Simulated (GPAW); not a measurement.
# Ti K-edge XANES of rock-salt (TiN)₁₋ₓ(TiC)ₓ at x = 0.25

What does the Ti K edge look like in rock-salt (TiN)₁₋ₓ(TiC)ₓ at x = 0.25?

Main program and level: GPAW 26.7.0; X-ray absorption from dipole matrix elements to empty bands, plane-wave PAW PBE.

Most raw output is cut from this account.

## 1. Starting point

The cell holds 16 atoms: 8 Ti, 6 N and 2 C. Its edges and angles: a = 6.027 Å, b = 6.027 Å, c = 6.027 Å, α = 60.0°, β = 60.0°, γ = 60.0°. 16-atom rock-salt cell, 2 of 8 N sites taken by C at random, lattice constants typed for the ends and interpolated (Vegard).

## 2. Relaxation

Bond lengths around the absorber set the edge shape, so the atoms are relaxed before any spectrum.

File relax.py:

```python
import numpy as np
from ase import Atoms
from ase.parallel import parprint, paropen
from gpaw import GPAW, PW, FermiDirac, Mixer, MixerDif, setup_paths
from ase.optimize import BFGS

atoms = Atoms('TiNTiNTiNTiNTiNTiNTiCTiC',
    cell=[[0, 4.262, 4.262],
     [4.262, 0, 4.262],
     [4.262, 4.262, 0]],
    scaled_positions=[[0.999301, 0.995892, 0.000615],
     [0.746627, 0.249603, 0.25051],
     [0.002342, 0.997399, 0.500271],
     [0.748667, 0.248613, 0.750539],
     [0.998377, 0.499264, 0.00119],
     [0.748964, 0.75199, 0.249063],
     [0.000527, 0.502574, 0.50257],
     [0.747855, 0.750058, 0.748907],
     [0.498349, 0.992956, 0.000457],
     [0.250578, 0.250993, 0.249072],
     [0.498071, 0.998252, 0.501032],
     [0.253261, 0.25049, 0.747415],
     [0.501593, 0.497693, 0.997055],
     [0.247482, 0.748444, 0.247973],
     [0.498457, 0.500678, 0.502185],
     [0.249991, 0.750827, 0.747882]],
    pbc=True)
atoms.calc = GPAW(legacy_gpaw=True, mode=PW(500, force_complex_dtype=True), xc='PBE', setups={},
    kpts={'size': (5, 5, 5), 'gamma': True}, occupations=FermiDirac(0.08),
    charge=0, mixer=Mixer(0.1, 5, 50), maxiter=150,
    convergence={'density': 0.0001, 'eigenstates': 1e-6}, txt='relax.txt')
steps = []
opt = BFGS(atoms, logfile='-')
opt.attach(lambda: steps.append([atoms.get_potential_energy(), float(np.linalg.norm(atoms.get_forces(), axis=1).max())]))
done = opt.run(fmax=0.05, steps=30)
out = dict(done=bool(done), steps=steps, frac=atoms.get_scaled_positions().tolist())
import json
with paropen('out.json', 'w') as f:
    json.dump(out, f)
```

Launch:

```
OMP_NUM_THREADS=1 mpirun -n 4 gpaw python relax.py
```

It took 6.5 min on 4 MPI ranks of Intel Xeon Platinum 8488C (Sapphire Rapids), shared host; peak memory 0.46 GiB.

In 5 steps the energy fell by 41 meV (energies extrapolated to zero smearing) and the largest force to 0.037 eV/Å. Atom 7 (Ti; the text counts from 1, the script from 0) is among those that moved most, by 0.03 Å.

## 3. The field without a hole

The ground state comes first: it tells whether the system has a gap, which decides how the excited electron is treated.

File scf.py:

```python
import numpy as np
from ase import Atoms
from ase.parallel import parprint, paropen
from gpaw import GPAW, PW, FermiDirac, Mixer, MixerDif, setup_paths
from gpaw.test import gen
setup_paths.insert(0, '.')
gen('Ti', name='nch1s', xcname='PBE', corehole=(1, 0, 0), write_xml=True)
from gpaw.mpi import world
world.barrier()

atoms = Atoms('TiNTiNTiNTiNTiNTiNTiCTiC',
    cell=[[0, 4.262, 4.262],
     [4.262, 0, 4.262],
     [4.262, 4.262, 0]],
    scaled_positions=[[0.0012881, 0.9968247, 0.9999752],
     [0.7495638, 0.2491591, 0.2496456],
     [0.0015095, 0.9973693, 0.4996911],
     [0.7494116, 0.249181, 0.7496998],
     [0.0018266, 0.5012588, 0.9975692],
     [0.7494314, 0.7489812, 0.2498732],
     [0.0016253, 0.5014844, 0.4979617],
     [0.7494762, 0.7490644, 0.74983],
     [0.4972938, 0.9967816, 0.0014603],
     [0.2493265, 0.2490167, 0.2497952],
     [0.4970955, 0.9969814, 0.5020135],
     [0.2490766, 0.2490766, 0.7499709],
     [0.4969775, 0.5008104, 0.0002035],
     [0.2495222, 0.749212, 0.2498058],
     [0.4976315, 0.5012441, 0.4996394],
     [0.2494023, 0.7491962, 0.7497138]],
    pbc=True)
atoms.calc = calc = GPAW(legacy_gpaw=True, mode=PW(500, force_complex_dtype=True), xc='PBE', setups={0: 'nch1s'},
    kpts={'size': (4, 4, 4), 'gamma': True}, occupations=FermiDirac(0.05),
    charge=0, mixer=Mixer(0.1, 5, 50), maxiter=150,
    convergence={'density': 0.0001, 'eigenstates': 1e-6}, txt='scf.txt')
energy = atoms.get_potential_energy() + calc.get_reference_energy()
ef = calc.get_fermi_level()
out = dict(energy=energy, fermi=ef, forces=atoms.get_forces().tolist())
parprint(f'all-electron energy {energy:.4f} eV, Fermi level {ef:.4f} eV')
ev = np.array([[calc.get_eigenvalues(k, s) for k in range(len(calc.get_ibz_k_points()))] for s in range(calc.get_number_of_spins())])
out['homo'], out['lumo'], out['counts'] = ev[ev < ef].max(), ev[ev > ef].min(), sorted(set((ev < ef).sum((0, 2)).tolist()))
out['filled'] = (ev[:, 0] < ef).sum(1).tolist()
import json
with paropen('out.json', 'w') as f:
    json.dump(out, f)
```

Launch:

```
OMP_NUM_THREADS=1 mpirun -n 4 gpaw python scf.py
```

Run time: 95 s. Hardware: 4 MPI ranks; peak memory 0.39 GiB; 6.3 min of CPU time.

The mesh shows no gap, so the system is treated as a metal and the core electron is put at the Fermi level (neutral cell).

## 4. Cell without a hole, the energy reference

The photon energy needs a difference of total energies, so the cell and mesh of the coming hole run are first run without a hole.

scf.py, as its differences from that of step 3:

```diff
@@ -32,3 +32,3 @@
 atoms.calc = calc = GPAW(legacy_gpaw=True, mode=PW(500, force_complex_dtype=True), xc='PBE', setups={0: 'nch1s'},
-    kpts={'size': (4, 4, 4), 'gamma': True}, occupations=FermiDirac(0.05),
+    kpts={'size': (5, 5, 5), 'gamma': True}, occupations=FermiDirac(0.1),
     charge=0, mixer=Mixer(0.1, 5, 50), maxiter=150,
```

Run time: 2.9 min. Hardware: 4 MPI ranks; peak memory 0.46 GiB.

Reference energy: -196880.555 eV with the cores included.

## 5. Spectrum with XCH, Ti atom 1

The holes are 6.0 Å apart. In GPAW the data set carries the hole's charge, so charge=0 means a charged cell and charge=-1 a neutral one. The excited electron is kept in the cell, where it fills the lowest empty states and screens the hole. After the field has converged, empty bands are computed with the density fixed and the dipole matrix elements are summed.

The absorber has 2 C at 2.12 Å, 2 N at 2.13 Å and 2 N at 2.14 Å (octahedral).

File xas.py:

```python
import numpy as np
from ase import Atoms
from ase.parallel import parprint, paropen
from gpaw import GPAW, PW, FermiDirac, Mixer, MixerDif, setup_paths
from gpaw.test import gen
setup_paths.insert(0, '.')
gen('Ti', name='fch1s', xcname='PBE', corehole=(1, 0, 1), write_xml=True)
from gpaw.mpi import world
world.barrier()

atoms = Atoms('TiNTiNTiNTiNTiNTiNTiCTiC',
    cell=[[0, 4.262, 4.262],
     [4.262, 0, 4.262],
     [4.262, 4.262, 0]],
    scaled_positions=[[0.0012881, 0.9968247, 0.9999752],
     [0.7495638, 0.2491591, 0.2496456],
     [0.0015095, 0.9973693, 0.4996911],
     [0.7494116, 0.249181, 0.7496998],
     [0.0018266, 0.5012588, 0.9975692],
     [0.7494314, 0.7489812, 0.2498732],
     [0.0016253, 0.5014844, 0.4979617],
     [0.7494762, 0.7490644, 0.74983],
     [0.4972938, 0.9967816, 0.0014603],
     [0.2493265, 0.2490167, 0.2497952],
     [0.4970955, 0.9969814, 0.5020135],
     [0.2490766, 0.2490766, 0.7499709],
     [0.4969775, 0.5008104, 0.0002035],
     [0.2495222, 0.749212, 0.2498058],
     [0.4976315, 0.5012441, 0.4996394],
     [0.2494023, 0.7491962, 0.7497138]],
    pbc=True)
atoms.calc = calc = GPAW(legacy_gpaw=True, mode=PW(500, force_complex_dtype=True), xc='PBE', setups={0: 'fch1s'},
    kpts={'size': (5, 5, 5), 'gamma': True}, occupations=FermiDirac(0.1),
    charge=-1, mixer=Mixer(0.1, 5, 50), maxiter=150,
    convergence={'density': 0.0001, 'eigenstates': 1e-6}, txt='scf.txt')
energy = atoms.get_potential_energy() + calc.get_reference_energy()
ef = calc.get_fermi_level()
out = dict(energy=energy, fermi=ef, forces=atoms.get_forces().tolist())
parprint(f'all-electron energy {energy:.4f} eV, Fermi level {ef:.4f} eV')
ev = np.array([[calc.get_eigenvalues(k, s) for k in range(len(calc.get_ibz_k_points()))] for s in range(calc.get_number_of_spins())])
out['homo'], out['lumo'], out['counts'] = ev[ev < ef].max(), ev[ev > ef].min(), sorted(set((ev < ef).sum((0, 2)).tolist()))
out['filled'] = (ev[:, 0] < ef).sum(1).tolist()

from ase.units import Ha
from gpaw.xas import dipole_matrix_elements
nb = int(calc.get_number_of_electrons() / 2) + 121
top, nb = nb, nb + 8 + nb // 12
nscf = calc.fixed_density(kpts={'size': (6, 6, 6), 'gamma': True}, nbands=nb,
    convergence={'bands': top, 'eigenstates': 5e-3}, maxiter=60, txt='nscf.txt')
cell = atoms.cell.array
ops = [cell.T @ U.T @ np.linalg.inv(cell.T) for U in nscf.wfs.kd.symmetry.op_scc]
E = np.arange(-6, 30, 0.1)
fwhm = np.interp(E, [4, 25], [0.94, 3.5])
Y, X, zero, highest = 0, 0, 1e9, 1e9
for spin in range(nscf.get_number_of_spins()):
    wfs = nscf.wfs
    mine = wfs.bd.get_slice()  # this rank's bands
    A = dipole_matrix_elements(wfs.setups[0])
    eps = np.zeros((wfs.kd.nibzkpts, nb))
    d = np.zeros((3, A.shape[1], wfs.kd.nibzkpts, nb), complex)
    for kpt in wfs.kpt_u:
        if kpt.s == spin and 0 in kpt.P_ani:
            eps[kpt.k, mine] = kpt.eps_n * Ha
            d[:, :, kpt.k, mine] = (kpt.weight * wfs.nspins / 2) ** 0.5 * np.inner(A, kpt.P_ani[0])
    world.sum(eps)
    world.sum(d)
    T = np.einsum('amkn,bmkn->abkn', d, d.conj()).real
    T = sum(np.einsum('ai,ijkn,bj->abkn', R, T, R) for R in ops) / len(ops)
    empty = eps > ef
    zero, highest = min(zero, eps[empty].min()), min(highest, eps[:, top - 1].min())
    lines = [(eps, T, empty)] if spin == 0 else lines + [(eps, T, empty)]
for eps, T, empty in lines:
    f = np.einsum('aakn->akn', T).reshape(3, -1)
    x = eps.ravel() - zero
    w = np.interp(x, E, fwhm) / 2.35482
    g = np.exp(-0.5 * ((E[:, None] - x) / w) ** 2) / (w * (2 * np.pi) ** 0.5)
    Y = Y + (f * empty.ravel()) @ g.T
    X = X + (f * ~empty.ravel()) @ g.T
out.update(E=E.round(2).tolist(), xas=Y.tolist(), xes=X.tolist(), zero=zero, valid=highest - zero, nk=len(eps), nb=nb)
for i in range(0, len(E), 10):
    parprint(f'{E[i]:7.2f}', *(f'{v:10.3e}' for v in Y[:, i]))
import json
with paropen('out.json', 'w') as f:
    json.dump(out, f)
```

Launch:

```
OMP_NUM_THREADS=1 mpirun -n 4 gpaw python xas.py
```

The job ended after 10 min (4 MPI ranks; peak memory 1.1 GiB; 40 min of CPU time).

The Ti K spectrum, Ti atom 1, excited-electron core hole (neutral cell) (energy from the lowest empty level; intensity scaled to a mean of 1 over the first 20 eV):

```
E (eV)  isotropic  ε ∥ x  ε ∥ z
  -2.0       0.00   0.00   0.00
  -1.0       0.00   0.00   0.00
   0.0       0.02   0.03   0.02
   1.0       0.06   0.07   0.05
   2.0       0.15   0.16   0.14
   3.0       0.21   0.25   0.13
   4.0       0.43   0.46   0.36
   5.0       0.49   0.51   0.46
   6.0       0.20   0.23   0.13
   7.0       0.20   0.18   0.24
   8.0       0.52   0.47   0.63
   9.0       0.74   0.67   0.90
  10.0       0.76   0.73   0.81
  11.0       0.82   0.82   0.80
  12.0       1.13   1.06   1.25
  13.0       1.56   1.50   1.70
  14.0       1.70   1.69   1.71
  15.0       1.83   1.80   1.88
  16.0       2.19   2.10   2.36
  17.0       2.50   2.40   2.70
  18.0       2.23   2.20   2.29
  19.0       1.61   1.65   1.53
  20.0       1.20   1.25   1.11
  21.0       1.03   1.05   0.99
  22.0       0.90   0.90   0.91
  23.0       0.80   0.79   0.82
  24.0       0.74   0.73   0.76
  25.0       0.75   0.74   0.77
  26.0       0.86   0.85   0.87
  27.0       1.06   1.06   1.06
  28.0       1.28   1.29   1.25
  29.0       1.39   1.41   1.35
```

Main maxima below 29 eV (height): 4.5 eV (0.57) and 17.1 eV (2.50). A K edge sees empty p states. The first eV above the zero hold little dipole weight, as the lowest empty bands are of d character; the main edge, of 4p character, rises through 0.6 near 8 eV above the zero.

The total-energy difference is 4983.87 eV. One term is added: -22.82 eV, since the hole is spin-paired here and a spin-polarised one costs that much less in the free atom (computed apart). The photon energy is then 4961.05 eV. The tabulated edge of the element is 4966 eV. The functional leaves an error of a few eV in such absolute values.

## 6. Reference energy of the cell

The absorbing element, whose data set is made anew, changes for the next run, so it gets a reference energy of its own.

scf.py, as its differences from that of step 4:

```diff
@@ -6,3 +6,3 @@
 setup_paths.insert(0, '.')
-gen('Ti', name='nch1s', xcname='PBE', corehole=(1, 0, 0), write_xml=True)
+gen('N', name='nch1s', xcname='PBE', corehole=(1, 0, 0), write_xml=True)
 from gpaw.mpi import world
@@ -31,3 +31,3 @@
     pbc=True)
-atoms.calc = calc = GPAW(legacy_gpaw=True, mode=PW(500, force_complex_dtype=True), xc='PBE', setups={0: 'nch1s'},
+atoms.calc = calc = GPAW(legacy_gpaw=True, mode=PW(500, force_complex_dtype=True), xc='PBE', setups={1: 'nch1s'},
     kpts={'size': (5, 5, 5), 'gamma': True}, occupations=FermiDirac(0.1),
```

Launch:

```
OMP_NUM_THREADS=1 mpirun -n 4 gpaw python scf.py
```

The job ended after 3.3 min (4 MPI ranks; peak memory 0.46 GiB; 13 min of CPU time).

Reference energy: -196880.555 eV with the cores included.

## 7. Spectrum with XCH, N atom 2

The holes are 6.0 Å apart. The excited electron is kept in the cell, where it fills the lowest empty states and screens the hole. After the field has converged, empty bands are computed with the density fixed and the dipole matrix elements are summed.

The absorber has 4 Ti at 2.14 Å and 2 Ti at 2.15 Å (octahedral).

xas.py, as its differences from that of step 5:

```diff
@@ -6,3 +6,3 @@
 setup_paths.insert(0, '.')
-gen('Ti', name='fch1s', xcname='PBE', corehole=(1, 0, 1), write_xml=True)
+gen('N', name='fch1s', xcname='PBE', corehole=(1, 0, 1), write_xml=True)
 from gpaw.mpi import world
@@ -31,3 +31,3 @@
     pbc=True)
-atoms.calc = calc = GPAW(legacy_gpaw=True, mode=PW(500, force_complex_dtype=True), xc='PBE', setups={0: 'fch1s'},
+atoms.calc = calc = GPAW(legacy_gpaw=True, mode=PW(500, force_complex_dtype=True), xc='PBE', setups={1: 'fch1s'},
     kpts={'size': (5, 5, 5), 'gamma': True}, occupations=FermiDirac(0.1),
@@ -52,3 +52,3 @@
 E = np.arange(-6, 30, 0.1)
-fwhm = np.interp(E, [4, 25], [0.94, 3.5])
+fwhm = np.interp(E, [4, 25], [0.9, 3.5])
 Y, X, zero, highest = 0, 0, 1e9, 1e9
@@ -57,3 +57,3 @@
     mine = wfs.bd.get_slice()  # this rank's bands
-    A = dipole_matrix_elements(wfs.setups[0])
+    A = dipole_matrix_elements(wfs.setups[1])
     eps = np.zeros((wfs.kd.nibzkpts, nb))
@@ -61,5 +61,5 @@
     for kpt in wfs.kpt_u:
-        if kpt.s == spin and 0 in kpt.P_ani:
+        if kpt.s == spin and 1 in kpt.P_ani:
             eps[kpt.k, mine] = kpt.eps_n * Ha
-            d[:, :, kpt.k, mine] = (kpt.weight * wfs.nspins / 2) ** 0.5 * np.inner(A, kpt.P_ani[0])
+            d[:, :, kpt.k, mine] = (kpt.weight * wfs.nspins / 2) ** 0.5 * np.inner(A, kpt.P_ani[1])
     world.sum(eps)
```

Launch:

```
OMP_NUM_THREADS=1 mpirun -n 4 gpaw python xas.py
```

Run time: 9 min. Hardware: 4 MPI ranks; peak memory 1.1 GiB; 36 min of CPU time.

The N K spectrum, N atom 2, excited-electron core hole (neutral cell) (energy from the lowest empty level; intensity scaled to a mean of 1 over the first 20 eV):

```
E (eV)  isotropic  ε ∥ x  ε ∥ z
  -2.0       0.00   0.00   0.00
  -1.0       0.00   0.00   0.00
   0.0       0.46   0.47   0.46
   1.0       1.67   1.72   1.57
   2.0       2.74   2.67   2.89
   3.0       0.84   0.85   0.81
   4.0       0.35   0.35   0.36
   5.0       1.37   1.35   1.40
   6.0       0.98   1.08   0.76
   7.0       0.40   0.41   0.39
   8.0       0.86   0.77   1.06
   9.0       1.12   1.02   1.33
  10.0       1.20   1.22   1.17
  11.0       1.47   1.45   1.50
  12.0       1.74   1.73   1.76
  13.0       1.41   1.47   1.27
  14.0       0.84   0.88   0.74
  15.0       0.49   0.51   0.46
  16.0       0.41   0.42   0.38
  17.0       0.49   0.50   0.46
  18.0       0.54   0.55   0.51
  19.0       0.52   0.52   0.52
  20.0       0.45   0.44   0.49
  21.0       0.37   0.35   0.40
  22.0       0.30   0.30   0.31
  23.0       0.29   0.29   0.29
  24.0       0.32   0.31   0.32
  25.0       0.40   0.39   0.41
  26.0       0.56   0.55   0.58
  27.0       0.81   0.81   0.83
  28.0       1.11   1.10   1.13
  29.0       1.35   1.33   1.39
```

Main maxima below 24 eV (height): 1.9 eV (2.76), 5.3 eV (1.51), 12.1 eV (1.74) and 18.2 eV (0.54). A K edge sees empty p states; the first features are N p mixed into the empty d states of the Ti neighbours, and the broad ones above probably into the cations' higher empty bands.

The total-energy difference is 405.11 eV. One term is added: -7.82 eV, since the hole is spin-paired here and a spin-polarised one costs that much less in the free atom (computed apart). The photon energy is then 397.29 eV. The functional leaves an error of a few eV in such absolute values.

## 8. Results

```json
{"absorber and edge": "Ti K, atom 1 of the ground-state input (counted from 1)", "surroundings": "2 C at 2.12 Å, 2 N at 2.13 Å and 2 N at 2.14 Å (octahedral)", "highest intensity below 24 eV": "17.1 eV above the zero, height 2.50", "photon energy of the zero, with the added terms": "4961.0 eV (raw 4983.9 eV; uncertain by a few eV)"}
```

The Ti K edge of atom 1, with 2 C at 2.12 Å, 2 N at 2.13 Å and 2 N at 2.14 Å (octahedral), has its highest intensity of the first 24 eV at 17.1 eV above the zero, near 4978 eV in photon energy (uncertain by a few eV), 2.5 times the mean level of the first 20 eV (Gaussian full width 0.94 eV up to 4 eV, rising linearly to 3.5 eV at 25 eV). At the Ti K edge of atom 1 polarisation matters most near 16.7 eV, where the curves differ by 0.3 on this scale. The strongest dipole feature below the main edge lies at 4.5 eV (height 0.57); the site lacks an inversion centre, which allows local p–d mixing besides the mixing with the neighbours' empty states; the run doesn't separate the two. Quadrupole 1s→3d transitions, which feed the pre-edge, are not in the dipole spectrum. The holes are only 6.0 Å apart, so the shape is probably not converged with cell size; no larger cell was run here.

[Logs are printed without paths, hosts, clocks, repeated set-up lines and the standing remarks that a program may print on its own settings, such as how far it seeks lower states.]

[Hosts, paths, dates, database ids (printed as entryN), source tags and the programs' standing remarks are cut or masked in the printed files.]

[Lists of maxima count a maximum above −3 eV only where it reaches 4 % of the highest in the window and stands out from its surroundings by 2 % of it (1.5 % where it reaches 55 %); shoulders and weaker maxima are passed over, and of the rest the first, up to two pre-edge ones and the few strongest are named.]
